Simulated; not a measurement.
# alpha-Ga2Se3 ferroelectric layer monolayer: dipole of the cell against applied field, fitted and tested on a withheld row

System: alpha-Ga2Se3 ferroelectric layer monolayer, 3 Se and 2 Ga in the cell. Cell as run: a = 3.791, b = 3.791, c = 24.341 Å, angles 90.0, 90.0, 120.0°, 5 atoms. From the study “Alpha-Ga2Se3 ferroelectric layer monolayer in a perpendicular field”.

Method: plane-wave DFT, PBE-D3(BJ), built-in PAW; response to a field along the normal, atoms held. Semilocal functionals give gaps that are too small, and excitons are not included. Spin-orbit coupling is left out.

Computed values, one withheld:

| applied field (V/Å) | dipole of the cell (e·Å) |
| --- | --- |
| -0.05 | -0.1073 |
| 0 | -0.0791 |
| 0.05 | ? |
| 0.1 | -0.0225 |
| 0.2 | 0.0341 |
| 0.3 | 0.0908 |

**Question.** Fit the rows given and predict the dipole of the cell at applied field = 0.05 V/Å.

**Law.** In a weak field the induced dipole is proportional to the field, so the points should lie on a straight line whose intercept is the permanent dipole. In symbols, p = c0 + c1 F, with dipole of the cell in e·Å.

**Fit.** Least squares on 5 rows: the means are 0.11 for F and -0.0168 for the value; the sums about the means are Sxx = 0.082 and Sxy = 0.046415. So c1 = Sxy/Sxx = 0.566037 and c0 = -0.0168 − c1 × 0.11 = -0.079064.

| applied field (V/Å) | computed | fit | computed − fit |
| --- | --- | --- | --- |
| -0.05 | -0.1073 | -0.10737 | 0.00007 |
| 0 | -0.0791 | -0.07906 | -0.00004 |
| 0.1 | -0.0225 | -0.02246 | -0.00004 |
| 0.2 | 0.0341 | 0.03414 | -0.00004 |
| 0.3 | 0.0908 | 0.09075 | 0.00005 |

The slope, 0.566 e Å²/V, is the response of the cell; times 14.40 eV Å it is a polarisability volume α of 8.15 Å³. Over the cell's area of 12.45 Å², 4πα/A = 8.23 Å, which in a slab model is d (1 − 1/ε).

**Prediction.** At applied field = 0.05 V/Å the law predicts -0.05076 e·Å. The computed value is -0.0508 e·Å, within one unit of its last digit of the prediction. The row lies between fitted rows, so this is an interpolation. The miss is of the size of the rounding of the printed values.

Wall times in the study that this comes from, which may hold more runs than are used here (PBE-D3(BJ), Ga2Se3, 5 atoms, k-mesh 12×12×1, cutoff 420 eV), all on 4 threads of Arm Neoverse N1, shared host:

| run | runs | wall time |
| --- | --- | --- |
| SCF, bands and DOS | 2 | 54 to 62 s each |
| SCF and bands | 4 | 42 to 43 s each |

[Hosts, paths, dates, database ids (printed as entryN), source tags and the programs' standing remarks are cut or masked in the printed files.]

[Maps of the electrostatic potential energy from the program leave out the sawtooth potential of an applied field or a dipole correction, so their vacuum need not be flat; planar profiles and work functions include it.]
